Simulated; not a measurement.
# What BaCS3 (built on the sites of a database entry of BaCO3) distorts into, part 2 of 2

Aim: this structure of BaCS3 (built on the sites of a database entry of BaCO3) is to be tested for unstable modes, and one is followed downhill.

DFT PBEsol, scalar-relativistic, plane waves, PAW.

So far, highest frequency on the path or at a solved wavevector (cm⁻¹): step 2 (phonons on a q mesh) 943. Also lowest frequency on the path (cm⁻¹): step 2 -54.9.

The structure was built from a prototype and need not be the compound's stable phase.

### 6. Relaxing from the distorted cell

Starting from the lowest point found, all atoms and the cell are let go, so that strain and other modes of the same symmetry can join in.

File input.yaml:

```yaml
crystal:
  lattice:
    - [6.4782006351, 0.0, 0.0]
    - [3.2391003176, 5.6102863208, 0.0]
    - [0.0, 3.7401908806, 6.0941768097]
  atoms:
    - { symbol: Ba, position: [0.0638740572, 0.9053009357, 0.1585731216] }
    - { symbol: Ba, position: [0.5418413571, 0.8832682356, 0.6585731216] }
    - { symbol: C, position: [0.2089216819, 0.5318326687, 0.6770890132] }
    - { symbol: C, position: [0.7424709936, 0.5653819804, 0.1770890132] }
    - { symbol: S, position: [0.0659945158, 0.3587529227, 0.7072415931] }
    - { symbol: S, position: [0.5726590869, 0.4490077901, 0.1236512969] }
    - { symbol: S, position: [0.5025629826, 0.4035216497, 0.6445488709] }
    - { symbol: S, position: [0.0510227018, 0.4042390631, 0.186344019] }
    - { symbol: S, position: [0.0480705206, 0.8580141117, 0.6445488709] }
    - { symbol: S, position: [0.5905830822, 0.8646786828, 0.186344019] }
kpoints:
  mp_grid: { grid: [6, 6, 6] }
hamiltonian:
  xc: pbesol
scf:
  occupations: { method: fixed }
output:
  forces: true
  stress: true
  eigenvalues: true
relax:
  adjacent_minimum: "off"
  f_tol: 0.002
  max_steps: 120
  cell: { stress_tol: 0.03 }
```

Started as:

```sh
dft run input.yaml --threads 8 --pin off --max-ram 14336MiB --backend cpu --events-out ev --progress --plain --runs-dir out
```

Numbers of over 12 decimals in the logs are rounded to 6 here.

What it wrote:

```text
[...]
Crystal: 10 atoms, lattice volume = 221.490 Å³
Basis set: ecut = 420 eV, 4323 PW (Γ), exchange–correlation on 90×90×96 points (8 copies of the dense FFT grid, shifted against one another)
Bands: 42, of which v1, the nominal top of the filled ones, is band 32 counted from 1 (31 counted from 0)
Symmetry: 2 space group operations
[...]
k-points: 68 of 216 (time reversal used)
[...]
SCF iter   1: F=—  HF=-17535.555079 eV  |F-HF|=—  |Δ(HF+E_count)|=         —  Δρ=4.99e-3  dr2=7.89e-2  ethr=1.77e-3  ⟨swp⟩=4.6  Hψ=11278  notcnv=0  defer=530
[...]
SCF iter   8: F=-17535.533546 eV  HF=-17535.533546 eV  |F-HF|=1.94e-9  |Δ(HF+E_count)|=   1.25e-8  Δρ=1.78e-6  dr2=1.02e-8  ethr=1.56e-10  ⟨swp⟩=4.8  Hψ=9681  notcnv=0
SCF 1 converged in 8 iterations: F = -17535.533546 eV  dr2 = 1.02e-8
[...]
relax step   1: F+E_penalty+E_count = -17535.53354603 eV  Δ(F+E_penalty+E_count) = +0.000e0 eV  max|allowed force component| = 3.626e-1 eV/Å  Δτ_max = 0.0000 Å  P = -0.318 GPa  Ω = 221.490 Å³  (8 SCF iters, dr2 threshold 1.00e-7 eV, accepted)
Crystal: 10 atoms, lattice volume = 225.339 Å³
Basis set: ecut = 420 eV, 4395 PW (Γ), exchange–correlation on 90×90×96 points (8 copies of the dense FFT grid, shifted against one another)
[...]
iter 1 solved again at ethr=4.42e-4 eV; its pass at ethr=3.10e-3 eV (dr2=2.83e-1 eV) is discarded
[...]
SCF iter   7: F=-17535.565164 eV  HF=-17535.565164 eV  |F-HF|=1.31e-7  |Δ(HF+E_count)|=   2.99e-7  Δρ=1.20e-5  dr2=4.20e-7  ethr=1.56e-9  ⟨swp⟩=15.5  Hψ=20213  notcnv=0
SCF 2 converged in 7 iterations: F = -17535.565164 eV  dr2 = 4.20e-7
relax step   2: F+E_penalty+E_count = -17535.56516382 eV  Δ(F+E_penalty+E_count) = -3.162e-2 eV  max|allowed force component| = 3.453e-1 eV/Å  Δτ_max = 0.1451 Å  P = -0.440 GPa  Ω = 225.339 Å³  energy of the carried Pulay correction = -1.220e-3 eV  (7 SCF iters, dr2 threshold 1.00e-6 eV, accepted)
Crystal: 10 atoms, lattice volume = 226.455 Å³
Basis set: ecut = 420 eV, 4419 PW (Γ), exchange–correlation on 90×90×96 points (8 copies of the dense FFT grid, shifted against one another)
[...]
SCF iter   7: F=-17535.499083 eV  HF=-17535.499083 eV  |F-HF|=7.80e-8  |Δ(HF+E_count)|=   2.05e-7  Δρ=7.00e-6  dr2=1.86e-7  ethr=1.56e-9  ⟨swp⟩=15.0  Hψ=18991  notcnv=0
SCF 3 converged in 7 iterations: F = -17535.499083 eV  dr2 = 1.86e-7
relax step   3: F+E_penalty+E_count = -17535.49908339 eV  Δ(F+E_penalty+E_count) = +6.608e-2 eV  max|allowed force component| = 1.065e0 eV/Å  Δτ_max = 0.1044 Å  P = -0.469 GPa  Ω = 226.455 Å³  energy of the carried Pulay correction = -1.569e-3 eV  (7 SCF iters, dr2 threshold 1.00e-6 eV, rejected (line search))
[... from here on, the SCF cycles and remarks between the steps are left out ...]
relax step   4: F+E_penalty+E_count = -17535.58623862 eV  Δ(F+E_penalty+E_count) = -2.107e-2 eV  max|allowed force component| = 2.403e-1 eV/Å  Δτ_max = 0.0514 Å  P = -0.288 GPa  Ω = 225.337 Å³  energy of the carried Pulay correction = -1.219e-3 eV  (11 SCF iters, accepted)
relax step   5: F+E_penalty+E_count = -17535.60641715 eV  Δ(F+E_penalty+E_count) = -2.018e-2 eV  max|allowed force component| = 1.057e-1 eV/Å  Δτ_max = 0.1000 Å  P = -0.015 GPa  Ω = 226.690 Å³  energy of the carried Pulay correction = -1.643e-3 eV  (7 SCF iters, dr2 threshold 1.00e-6 eV, accepted)
relax step   6: F+E_penalty+E_count = -17535.60855995 eV  Δ(F+E_penalty+E_count) = -2.143e-3 eV  max|allowed force component| = 7.350e-2 eV/Å  Δτ_max = 0.0357 Å  P = +0.049 GPa  Ω = 227.398 Å³  energy of the carried Pulay correction = -1.863e-3 eV  (6 SCF iters, dr2 threshold 6.98e-7 eV, accepted)
relax step   7: F+E_penalty+E_count = -17535.61088408 eV  Δ(F+E_penalty+E_count) = -2.324e-3 eV  max|allowed force component| = 2.783e-2 eV/Å  Δτ_max = 0.0201 Å  P = +0.020 GPa  Ω = 228.079 Å³  energy of the carried Pulay correction = -2.075e-3 eV  (6 SCF iters, dr2 threshold 3.38e-7 eV, accepted)
relax step   8: F+E_penalty+E_count = -17535.61112305 eV  Δ(F+E_penalty+E_count) = -2.390e-4 eV  max|allowed force component| = 1.113e-2 eV/Å  Δτ_max = 0.0077 Å  P = +0.010 GPa  Ω = 228.139 Å³  energy of the carried Pulay correction = -2.093e-3 eV  (6 SCF iters, dr2 threshold 4.84e-8 eV, accepted)
relax step   9: F+E_penalty+E_count = -17535.61114156 eV  Δ(F+E_penalty+E_count) = -1.852e-5 eV  max|allowed force component| = 3.620e-3 eV/Å  Δτ_max = 0.0051 Å  P = -0.007 GPa  Ω = 228.341 Å³  energy of the carried Pulay correction = -2.156e-3 eV  (6 SCF iters, dr2 threshold 7.74e-9 eV, accepted)
relax step  10: F+E_penalty+E_count = -17535.61118294 eV  Δ(F+E_penalty+E_count) = -4.138e-5 eV  max|allowed force component| = 3.447e-3 eV/Å  Δτ_max = 0.0027 Å  P = +0.003 GPa  Ω = 228.231 Å³  energy of the carried Pulay correction = -2.122e-3 eV  (7 SCF iters, dr2 threshold 8.19e-10 eV, accepted)
relax step  11: F+E_penalty+E_count = -17535.61117809 eV  Δ(F+E_penalty+E_count) = +4.858e-6 eV  max|allowed force component| = 4.473e-4 eV/Å  Δτ_max = 0.0009 Å  P = -0.000 GPa  Ω = 228.257 Å³  energy of the carried Pulay correction = -2.130e-3 eV  (6 SCF iters, dr2 threshold 7.43e-10 eV, accepted)
relax step  12: F+E_penalty+E_count = -17535.61463969 eV  Δ(F+E_penalty+E_count) = -3.462e-3 eV  max|allowed force component| = 4.163e-4 eV/Å  Δτ_max = 0.0000 Å  P = +0.020 GPa  Ω = 228.257 Å³  stress off target by 4.94e-2 GPa  SCF on the basis re-selected at this cell (its energy is not comparable with the rows above)  (5 SCF iters)
relax step  13: F+E_penalty+E_count = -17535.61461860 eV  Δ(F+E_penalty+E_count) = +2.109e-5 eV  max|allowed force component| = 1.953e-3 eV/Å  Δτ_max = 0.0025 Å  P = +0.004 GPa  Ω = 228.525 Å³  energy of the carried Pulay correction = -8.007e-5 eV  (6 SCF iters, dr2 threshold 6.11e-9 eV, accepted)
[...]
SCF iter   1: F=—  HF=-17535.614728 eV  |F-HF|=—  |Δ(HF+E_count)|=         —  Δρ=2.88e-6  dr2=8.54e-9  ethr=8.23e-7  ⟨swp⟩=3.0  Hψ=17930  notcnv=0  defer=544
eigensolver tolerance schedule: the retry pair's looser diagonalisation over-reported the residual by 61697.61 of it (diagonalisation noise at an unbounded share of the residual, at the tolerance the schedule requests for it); recorded, not acted on — ethr = c·dr2/N_el stays at c = 1.0e-1
[...]
SCF iter   2: F=—  HF=-17535.614698 eV  |F-HF|=—  |Δ(HF+E_count)|=   3.00e-5  Δρ=1.57e-6  dr2=2.06e-9  ethr=1.33e-11  ⟨swp⟩=3.9  Hψ=7391  notcnv=0  defer=544
[...]
SCF iter   5: F=-17535.614698 eV  HF=-17535.614698 eV  |F-HF|=7.28e-12  |Δ(HF+E_count)|=  1.09e-11  Δρ=9.58e-8  dr2=2.67e-11  ethr=1.00e-12  ⟨swp⟩=15.6  Hψ=18825  notcnv=0
SCF 14 converged in 5 iterations: F = -17535.614698 eV  dr2 = 2.67e-11
relax step  14: F+E_penalty+E_count = -17535.61469779 eV  Δ(F+E_penalty+E_count) = -7.919e-5 eV  max|allowed force component| = 1.959e-3 eV/Å  Δτ_max = 0.0000 Å  P = +0.004 GPa  Ω = 228.525 Å³  stress off target by 9.41e-3 GPa  SCF on the basis re-selected at this cell (its energy is not comparable with the rows above)  (5 SCF iters)
[...]
SCF converged after 5 iterations
Free energy (F): -17535.614698 eV
[...]
Internal energy: -17535.614698 eV  (E = F + TS)
E sigma→0 (E₀):  -17535.614698 eV
Fermi energy:    5.987390 eV
[...]
--- Forces (eV/Å), atoms counted from 1 ---
  atom   1  Ba    -0.00153487    -0.00088616     0.00071169
  atom   2  Ba     0.00081366     0.00046977     0.00100515
  atom   3  C     -0.00045083    -0.00026029    -0.00185505
  atom   4  C      0.00135534     0.00078250     0.00058319
  atom   5  S     -0.00063340    -0.00036569     0.00079103
  atom   6  S     -0.00021379    -0.00012343    -0.00195841
  atom   7  S      0.00036184    -0.00060478     0.00005770
  atom   8  S     -0.00042900     0.00148779     0.00030468
  atom   9  S     -0.00034284     0.00061575     0.00005770
  atom  10  S      0.00107397    -0.00111542     0.00030468
  max |Σ_I F_I| component: 2.36e-6 eV/Å
--- Stress (GPa, compression-positive) ---
        0.001466       0.000380      -0.001298
        0.000380       0.001027      -0.000749
       -0.001298      -0.000749       0.009121
  P = ⅓ Tr σ = 0.0039 GPa (0.039 kbar)
--- Band table (eV; the first three rows and the last of 68) ---
  k-point 0: bands = [... 28 lower, 5.2793, 5.4100, 5.7339, 5.9874, 7.3466, 8.0643, 8.7582, 9.0731, ... 6 higher]
  k-point 1: bands = [... 28 lower, 5.2168, 5.3557, 5.7591, 5.9768, 7.3977, 7.8826, 8.8029, 8.9891, ... 6 higher]
  k-point 2: bands = [... 28 lower, 5.0822, 5.2187, 5.8129, 5.9543, 7.4674, 7.6387, 8.8825, 8.9613, ... 6 higher]
  k-point 67: bands = [... 28 lower, 4.7048, 4.9147, 5.2838, 5.5975, 7.2915, 7.8432, 9.4430, 9.7534, ... 6 higher]
--- Relaxed structure (12 steps of the walk, 11 accepted, 2 SCFs on fresh bases) ---
  F+E_penalty+E_count = -17535.61469779 eV   max|allowed force component| = 1.959e-3 eV/Å   (the final SCF, on the basis selected at the relaxed cell)
  cell:  # Å, volume = 228.5254 Å³
    - [6.456035, 0.018816, -0.097280]
    - [3.244312, 5.581683, -0.097280]
    - [-0.080650, 3.662014, 6.321837]
  atoms:
    - { symbol: Ba, position: [0.079734, 0.914916, 0.164817] }
    - { symbol: Ba, position: [0.523203, 0.874362, 0.648841] }
    - { symbol: C, position: [0.194604, 0.524511, 0.670093] }
    - { symbol: C, position: [0.756014, 0.575964, 0.180049] }
    - { symbol: S, position: [0.064320, 0.339842, 0.724478] }
    - { symbol: S, position: [0.584797, 0.465821, 0.118975] }
    - { symbol: S, position: [0.484594, 0.396824, 0.629111] }
    - { symbol: S, position: [0.069279, 0.406258, 0.199264] }
    - { symbol: S, position: [0.025935, 0.855483, 0.629111] }
    - { symbol: S, position: [0.605522, 0.870016, 0.199264] }
```

Elapsed: 3.8 min, on 8 threads of Arm Neoverse N1, shared host; peak memory 1.1 GiB.

Relaxation path:

```csv
step,energy less that of the first step (eV),largest force component (eV/Å),pressure (GPa),volume (Å³)
1,0.0000,0.3626,-0.32,221.49
2,-0.0316,0.3453,-0.44,225.34
3,0.0345,1.0653,-0.47,226.46
4,-0.0527,0.2403,-0.29,225.34
5,-0.0729,0.1057,-0.01,226.69
6,-0.0750,0.0735,0.05,227.40
7,-0.0773,0.0278,0.02,228.08
8,-0.0776,0.0111,0.01,228.14
9,-0.0776,0.0036,-0.01,228.34
10,-0.0776,0.0034,0.00,228.23
11,-0.0776,0.0004,0.00,228.26
12*,-0.0811,0.0004,0.02,228.26
13,-0.0811,0.0020,0.00,228.53
14*,-0.0812,0.0020,0.00,228.53
```

Relaxation steps marked * repeat the geometry before them on a plane-wave basis chosen anew for their cell, so energy and pressure can jump there. Relaxation step 3 was tried and not accepted.

Forces are held to the 2 operations that the run works with; a distortion that breaks them can't arise in this run.

```csv
cell as run,before,after,change
a (Å),6.478,6.457,-0.3 %
b (Å),6.478,6.457,-0.3 %
c (Å),7.150,7.306,+2.2 %
α (°),63.06,65.50,+3.9 %
β (°),90.00,91.30,+1.4 %
γ (°),60.00,59.66,-0.6 %
volume (Å³/atom),22.15,22.85,+3.2 %
```

The atoms that moved most (Å, as changes of fractional coordinates times the final cell):

```csv
atom,dx,dy,dz,length
S9,-0.150,-0.071,-0.095,0.191
S7,-0.136,-0.094,-0.095,0.191
Ba2,-0.148,-0.086,-0.059,0.181
S8,0.123,0.059,0.080,0.158
S10,0.113,0.077,0.080,0.158
Ba1,0.133,0.077,0.037,0.158
S6,0.133,0.077,-0.032,0.157
C4,0.122,0.070,0.016,0.141
```

Final coordinates:

```
Ba C S
1.0
     6.45603    0.01882   -0.09728
     3.24431    5.58168   -0.09728
    -0.08065    3.66201    6.32184
Ba C S
2 2 6
Direct
  0.07973 0.91492 0.16482
  0.52320 0.87436 0.64884
  0.19460 0.52451 0.67009
  0.75601 0.57596 0.18005
  0.06432 0.33984 0.72448
  0.58480 0.46582 0.11898
  0.48459 0.39682 0.62911
  0.06928 0.40626 0.19926
  0.02594 0.85548 0.62911
  0.60552 0.87002 0.19926
```

Numbers from this step:

* pressure: 0.003871 GPa
* gap on the k-mesh: 1.303 eV
* volume per atom: 22.85 Å³

The distorted start has space group Cm; the relaxation ends in Cm.

### 7. Outcome

```json
{
  "unstable mode of the parent": "q = (-0.5, -0.5, -0.5), 55i cm⁻¹",
  "depth at the lowest point sampled": "4.37 meV/atom",
  "largest atomic shift at that point": "0.32 Å",
  "space group reached (within 0.01 Å)": "Cm",
  "energy gained over the parent (first relaxation, on the mesh of the frozen mode)": "12.5 meV/atom",
  "volume per atom, phase reached": "22.9 Å³",
  "gap on the k-mesh, phase reached": "1.30 eV"
}
```

In words: Along this mode the structure falls into Cm, 12.5 meV/atom below the parent. At the parent's cell the well is 4.37 meV/atom deep on the steps tried, with its lowest point at a shift of 0.32 Å. Relaxing atoms and cell changes the gain by +8.12 meV/atom against the lowest step (energies at zero smearing). Most of the total comes from this relaxation. The modes of the phase reached were not computed on this path. Of the 3 patterns followed to their end from this parent, this one ends 2.60 meV/atom above the lowest, Cc. Each path keeps the symmetry of its pattern, so a lower phase may lie along a pattern not tried. The program warns that the interpolation holds no quadrupole term, so branches close to Γ can be off in this crystal. Spin-orbit coupling is left out, which can matter for the heavy elements here. The starting cell was built on a prototype and not taken from a measurement, so the phase need not exist.

[Logs are printed without paths, hosts, clocks, repeated set-up lines and the standing remarks that a program may print on its own settings, such as how far it seeks lower states.]

[Hosts, paths, dates, database ids (printed as entryN), source tags and the programs' standing remarks are cut or masked in the printed files.]
